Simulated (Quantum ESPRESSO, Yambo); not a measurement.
# A GW chain in Yambo: WS2 (2H monolayer), part 2 of 3

Wanted: ground state, empty states, screening and self-energy for WS2 (2H monolayer).

Quantum ESPRESSO 7.5 and Yambo 5.3.0; PBE and many-body steps on it, plane waves. Known limits of the many-body steps: not at the basis limit; no spin-orbit coupling.

So far. Step 2 (Ground state): The gap is direct, at (0.333, 0.333, 0.000). Step 3 (Bands along the symmetry lines): The gap is 1.811 eV, as in the run before at this level.

## (4) Empty states on the mesh, 9×9×1 mesh, 200 bands

Level of this step: DFT, PBE, plane waves, norm-conserving pseudopotentials (Quantum ESPRESSO).

The sums over transitions need many empty states on a uniform mesh; this step solves for them.

Contents of pw.in:

```
&control
  calculation = 'nscf'
  prefix = 'x'
  outdir = 'o'
  pseudo_dir = 'pseudo'
/
&system
  ibrav = 0
  nat = 3
  ntyp = 2
  ecutwfc = 62.0
  nbnd = 200
  force_symmorphic = .true.
/
&electrons
  conv_thr = 1e-9
  electron_maxstep = 80
  diago_full_acc = .true.
  diago_thr_init = 5e-6
/
ATOMIC_SPECIES
  W 183.84 W.upf
  S 32.06 S.upf
CELL_PARAMETERS angstrom
  3.1870569639 0.0000000000 0.0000000000
  -1.5935284820 2.7600722941 0.0000000000
  0.0000000000 0.0000000000 16.0000000000
ATOMIC_POSITIONS crystal
  W 0.3333333333 0.6666666667 0.5000000000
  S 0.6666666667 0.3333333333 0.5982117567
  S 0.6666666667 0.3333333333 0.4017882433
K_POINTS automatic
  9 9 1 0 0 0
```

Started as:

```console
OMP_NUM_THREADS=1 mpirun -n 4 pw.x -nk 4 -in pw.in > pw.out
```

The log of the run:

```text
[banner, memory and clock lines left out]
Program PWSCF v.7.5 starts

     Atomic positions and unit cell read from directory:
     o/x.save/

     Message from routine setup:
     using ibrav=0 with symmetry is DISCOURAGED, use correct ibrav instead

     G-vector sticks info

     bravais-lattice index     =            0
     lattice parameter (alat)  =       6.0227  a.u.
     unit-cell volume          =     949.7884 (a.u.)^3
     number of atoms/cell      =            3
     number of atomic types    =            2
     number of electrons       =        26.00
     number of Kohn-Sham states=          200
     kinetic-energy cutoff     =      62.0000  Ry
     charge density cutoff     =     248.0000  Ry
     Exchange-correlation= PBE
                           (   1   4   3   4   0   0   0)

     celldm(1)=   6.022665  celldm(2)=   0.000000  celldm(3)=   0.000000
     celldm(4)=   0.000000  celldm(5)=   0.000000  celldm(6)=   0.000000

     crystal axes: (cart. coord. in units of alat)
               a(1) = (   1.000000   0.000000   0.000000 )
               a(2) = (  -0.500000   0.866025   0.000000 )
               a(3) = (   0.000000   0.000000   5.020306 )

     reciprocal axes: (cart. coord. in units 2 pi/alat)
               b(1) = (  1.000000  0.577350 -0.000000 )
               b(2) = (  0.000000  1.154701  0.000000 )
               b(3) = (  0.000000 -0.000000  0.199191 )
     Pseudo is Norm-conserving + core correction, Zval = 14.0
     Generated using ONCVPSP code by D. R. Hamann
     Using radial grid of 1396 points,  8 beta functions with:
     Pseudo is Norm-conserving + core correction, Zval =  6.0
     Generated using ONCVPSP code by D. R. Hamann
     Using radial grid of 1146 points,  6 beta functions with:
     W                14.00   183.84000     W ( 1.00)
     S                 6.00    32.06000     S ( 1.00)

     12 Sym. Ops. (no inversion) found

   Cartesian axes

     site n.     atom                  positions (alat units)
         1        W      tau(   1) = (  -0.0000000   0.5773503   2.5101528  )
         2        S      tau(   2) = (   0.5000000   0.2886751   3.0032058  )
         3        S      tau(   3) = (   0.5000000   0.2886751   2.0170998  )

     number of k points=    12
                       cart. coord. in units 2pi/alat
        k(    1) = (   0.0000000   0.0000000   0.0000000), wk =   0.0246914
        k(    2) = (   0.0000000   0.1283001   0.0000000), wk =   0.1481481
        k(    3) = (   0.0000000   0.2566001   0.0000000), wk =   0.1481481
[...]
k(   11) = (   0.2222222   0.5132002   0.0000000), wk =   0.2962963
        k(   12) = (   0.3333333   0.5773503   0.0000000), wk =   0.0493827

     Dense  grid:    62407 G-vectors     FFT dimensions: (  32,  32, 160)

     The potential is recalculated from file :
     o/x.save/charge-density

     Starting wfcs are   18 randomized atomic wfcs +  182 random wfcs

     Band Structure Calculation

     End of band structure calculation

          k = 0.0000 0.0000 0.0000 (  7833 PWs)   bands (ev):

   -73.4110 -37.6406 -37.4893 -37.4893 -14.0834 -12.4620  -5.6712  -2.1906
    -2.1906  -1.4561  -0.9684  -0.9684   0.6066   3.5172   3.5172   3.6636
     3.6636   5.5745   6.1876   6.2006   7.5637   9.2378   9.3791  10.9640
[...]
[... 13 further rows ...]
[...]
k = 0.0000 0.1283 0.0000 (  7865 PWs)   bands (ev):

[...]
[... 13 further rows ...]
[...]
k = 0.0000 0.2566 0.0000 (  7883 PWs)   bands (ev):

[...]
[... 13 further rows ...]
    66.6827  66.8960  66.9301  67.4412  67.6705  67.7183  67.8864  68.2864
    68.3679  68.5630  68.8763  68.9479  69.4085  69.5082  69.8251  69.8878

          k = 0.0000 0.3849 0.0000 (  7849 PWs)   bands (ev):

     [... further k-points ...]

     highest occupied, lowest unoccupied level (ev):     0.6473    2.4581

     XML data file, pseudopotentials, collected wavefunctions
```

Elapsed: 51 s, on 4 MPI ranks of Arm Neoverse V2, shared host; peak memory 0.77 GiB; 3.4 min of CPU time.

Numbers from this step:

```
gap                                                           : 1.811 eV
k of the valence top                                          : 0.3333, 0.3333, 0
k of the conduction bottom                                    : 0.3333, 0.3333, 0
least direct gap                                              : 1.811 eV
k points computed                                             : 12
lowest point of the top converged band, above the valence top : 67.0844 eV
```

On this mesh the gap is 1.811 eV.

## (5) Conversion and set-up

This step: Yambo 5.3.0; conversion and set-up on PBE, plane waves, norm-conserving pseudopotentials.

The states are converted to the many-body program's format and the q mesh is built.

Started as:

```console
(cd o/x.save; p2y > p2y.log; mv SAVE ../..); yambo > setup.log
```

The log of the run:

```text
 Yambo, version 5.3.0

 [02] CORE Variables Setup
 =========================

  [02.01] Unit cells
  ==================

  Cell kind             :  HCP
  Atoms in the cell     :  W  S
  number of W  atoms    :  1
  number of S  atoms    :  2

  List of atomic masses
  Mass of W     :  183.8400
  Mass of S     :  32.06000

  List of atomic coordinates    : [cc]
  W1       : -0.36412E-09   3.4772       15.118      order 1
  S1       :   3.01133   1.73859  18.08730  order 2
  S2       :   3.01133   1.73859  12.14832  order 3

  Alat factors          :   6.02266   5.21578  30.23562 [a.u.]
  Direct lattice volume :  949.7884 [a.u.]
  Direct lattice vectors:  A[ 1 ]  A[ 2 ]  A[ 3 ]
   A[ 1 ]:  1.000000  0.000000  0.000000  [iru]
   6.022665  0.000000  0.000000  [cc]
   A[ 2 ]: -0.500000  1.000000  0.000000  [iru]
  -3.011332  5.215781  0.000000  [cc]
   A[ 3 ]:  0.000000  0.000000  1.000000  [iru]
    0.00000   0.00000  30.23562  [cc]

  Recip. lattice volume :  0.261164 [a.u.]
  Recip. lattice vectors:  B[ 1 ]  B[ 2 ]  B[ 3 ]
   B[ 1 ]:  1.000000  0.500000  0.000000  [iku]
   1.043257  0.602325 -0.000000  [cc]
   B[ 2 ]:  0.000000  1.000000  0.000000  [iku]
   0.000000  1.204649  0.000000  [cc]
   B[ 3 ]:  0.000000  0.000000  1.000000  [iku]
   0.000000 -0.000000  0.207807  [cc]

  [02.02] Symmetries
  ==================

  Inversion symmetry    : yes
  Spatial inversion     : no
  Inversion index       :  13
  K-space Time-reversal : yes
  Magnetic symmetries   : no
  Time-reversal derived K-space symmetries:  13  24
  Group table correct   : yes
  Symmetries units      :  [cc]

   [S  1]:   1.0000       0.0000       0.0000     -0.49699E-16   1.0000       0.0000       0.0000       0.0000       1.0000
   [S  2]:  -1.0000       0.0000       0.0000     -0.36231E-10   1.0000       0.0000       0.0000       0.0000      -1.0000
   [S  3]: -0.500000  0.866025  0.000000 -0.866025 -0.500000  0.000000  0.000000  0.000000  1.000000
[...]
[S  9]: -0.500000 -0.866025  0.000000  0.866025 -0.500000  0.000000  0.000000  0.000000 -1.000000
   [S 10]: -0.500000  0.866025  0.000000 -0.866025 -0.500000  0.000000  0.000000  0.000000 -1.000000
     [... 12 further rows ...]
   [S*23]: -0.500000 -0.866025 -0.000000 -0.866025  0.500000 -0.000000 -0.000000 -0.000000 -1.000000
   [S*24]: -0.500000  0.866025 -0.000000  0.866025  0.500000 -0.000000 -0.000000 -0.000000 -1.000000

  [02.03] Reciprocal space
  ========================

  nG shells         :  3074
  nG charge         :   62407
  nG WFs            :   9967
  nC WFs            :   7883
  G-vecs. in first 80 shells:  [ Number ]
    1   3   5   7   9  11  17  29  31
    43   55   57   69   81   83   95   97  109
   121  123  129  141  153  165  177  189  191
[...]
767   779   791   803   815   839   851   863
  ...
  Shell energy in first 80 shells:  [ mHa ]
[...]
WF components:   7865
  K [ 3]         [rlu]:  0.000000  0.222222  0.000000
         WF components:   7883
[...]
K [ 8]         [rlu]:  0.111111  0.333333  0.000000
[...]
K [ 9]         [rlu]:  0.111111  0.444444  0.000000
[...]
K [10]         [rlu]:  0.222222  0.222222  0.000000
[...]
K [11]         [rlu]:  0.222222  0.333333  0.000000
         WF components:   7781
  K [12]         [rlu]:  0.333333  0.333333  0.000000
         WF components:   7764

  [02.05] Energies & Occupations
  ==============================

  [X] === General ===
  [X] Electronic Temperature                        :  0.000000  0.000000 [eV K]
  [X] Bosonic    Temperature                        :  0.000000  0.000000 [eV K]
  [X] Finite Temperature mode                       : no
  [X] El. density                                   :  0.18473E+24 [cm-3]
  [X] Fermi Level                                   :  0.647322 [eV]

  [X] === Gaps and Widths ===
  [X] Conduction Band Min                           :  1.810782 [eV]
  [X] Valence Band Max                              :  0.000000 [eV]
  [X] Filled Bands                                  :  13
  [X] Empty Bands                                   :   14  200
  [X] Direct Gap                                    :  1.810782 [eV]
  [X] Direct Gap localized at k                     :  12
  [X] Indirect Gap                                  :  1.810782 [eV]
  [X] Indirect Gap between kpts                     :  12  12
  [X] Last valence band width                       :  1.187659 [eV]
  [X] 1st conduction band width                     :  1.059072 [eV]

  E @ K [ 1]:  [eV]
  -74.05828 -38.28791 -38.13663 -38.13663 -14.73069 -13.10928  -6.31848  -2.83793
[...]
occ @ K [ 1]
[...]
E @ K [ 2]:  [eV]
[...]
occ @ K [ 2]
[...]
E @ K [ 3]:  [eV]
[...]
occ @ K [ 3]
[...]
E @ K [ 8]:  [eV]
[...]
occ @ K [ 8]
[...]
E @ K [ 9]:  [eV]
[...]
occ @ K [ 9]
[...]
E @ K [10]:  [eV]
[...]
occ @ K [10]
[...]
E @ K [11]:  [eV]
[...]
occ @ K [11]
[...]
E @ K [12]:  [eV]
[...]
occ @ K [12]
[...]
0.000000  0.000000  0.000000  0.000000  0.000000  0.000000  0.000000  0.000000
   0.000000  0.000000  0.000000  0.000000  0.000000  0.000000  0.000000  0.000000

 [03] Transferred momenta grid and indexing
 ==========================================

 IBZ Q-points                                      :  12
 BZ  Q-points                                      :   81

 K/Q-points units:
 rlu = crystal or reduced units; cc = cartesian coordinates; iku = interal k-units

 Q [ 1]         [rlu]:  0.000000  0.000000  0.000000
 Q [ 2]         [rlu]: -0.63764E-17  0.11111       0.0000
 Q [ 3]         [rlu]: -0.12753E-16  0.22222       0.0000
[...]
Q [ 8]         [rlu]:  0.111111  0.333333  0.000000
 Q [ 9]         [rlu]:  0.111111  0.444444  0.000000
 Q [10]         [rlu]:  0.222222  0.222222  0.000000
 Q [11]         [rlu]:  0.222222  0.333333  0.000000
 Q [12]         [rlu]:  0.333333  0.333333  0.000000

  [03.01] X indexes
  =================

   [03.01.01] Sigma indexes
   ========================

 [06] Game Over & Game summary
```

[end of part 2 of 3]

[Paths, hosts, dates, memory and timing lines, banners, echoed tables and standing remarks are left out of the program output.]

[Logs are printed without paths, hosts, clocks, repeated set-up lines and the standing remarks that a program may print on its own settings, such as how far it seeks lower states.]

[Runs of the session that timed out or met a known fault of the program may be left out.]

[Hosts, paths, dates, database ids (printed as entryN), source tags and the programs' standing remarks are cut or masked in the printed files.]
